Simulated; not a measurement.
Computed results, one entry a study.

### Stack of 1T-PtSSe under 1T-SnS2, shifted by two thirds of the diagonal in a perpendicular field

The cell holds 6 atoms: 1 Se, 1 Pt, 3 S and 1 Sn. Cell: a = 3.641 Å, b = 3.641 Å, c = 27.063 Å, α = 90.0°, β = 90.0°, γ = 120.0°. Regions: layer 1: 1T-PtSSe, 3 atoms (1 Se, 1 Pt and 1 S); layer 2: 1T-SnS2, 3 atoms (2 S and 1 Sn). Vacuum lies along c.

```yaml
method: plane-wave DFT, PBE-D3(BJ), built-in PAW (and 1 further level or step)
program: unnamed code
settings_of_one_run: cutoff 420 eV, 18×18×1 k-mesh, smearing width 0.02585 eV, 2 layers, stack of 1T-PtSSe under 1T-SnS2, shifted by two thirds of the diagonal, PAW set soft 2
cost: 4 runs, 14 min in all on 2 threads of Arm Neoverse N1, shared host (the runs of this entry)
notes: The program’s warnings: xc potential rough in thin density. Semilocal functionals give gaps that are too small, and excitons are not included. Spin-orbit coupling is left out, which matters for the bands of elements this heavy.
gap_without_field: 0.979 eV
ionisation_energy_upper_face: 6.16 eV
electron_affinity_upper_face: 5.18 eV
step_between_the_vacuum_levels: 0.672 eV
equivalent_conductor_thickness_atoms_held: 9.71 Å
```

The induced dipole equals that of a perfect conductor 9.71 Å thick, while the outer atoms lie 9.06 Å apart; an out-of-plane ε follows only once a thickness t is chosen, by 1 − 1/ε = 9.71 Å / t. The two faces differ: the vacuum level above lies 0.67 eV higher than the one below.

[Logs are printed without paths, hosts, clocks, repeated set-up lines and the standing remarks that a program may print on its own settings, such as how far it seeks lower states.]

[Hosts, paths, dates, database ids (printed as entryN), source tags and the programs' standing remarks are cut or masked in the printed files.]

[Maps of the electrostatic potential energy from the program leave out the sawtooth potential of an applied field or a dipole correction, so their vacuum need not be flat; planar profiles and work functions include it.]
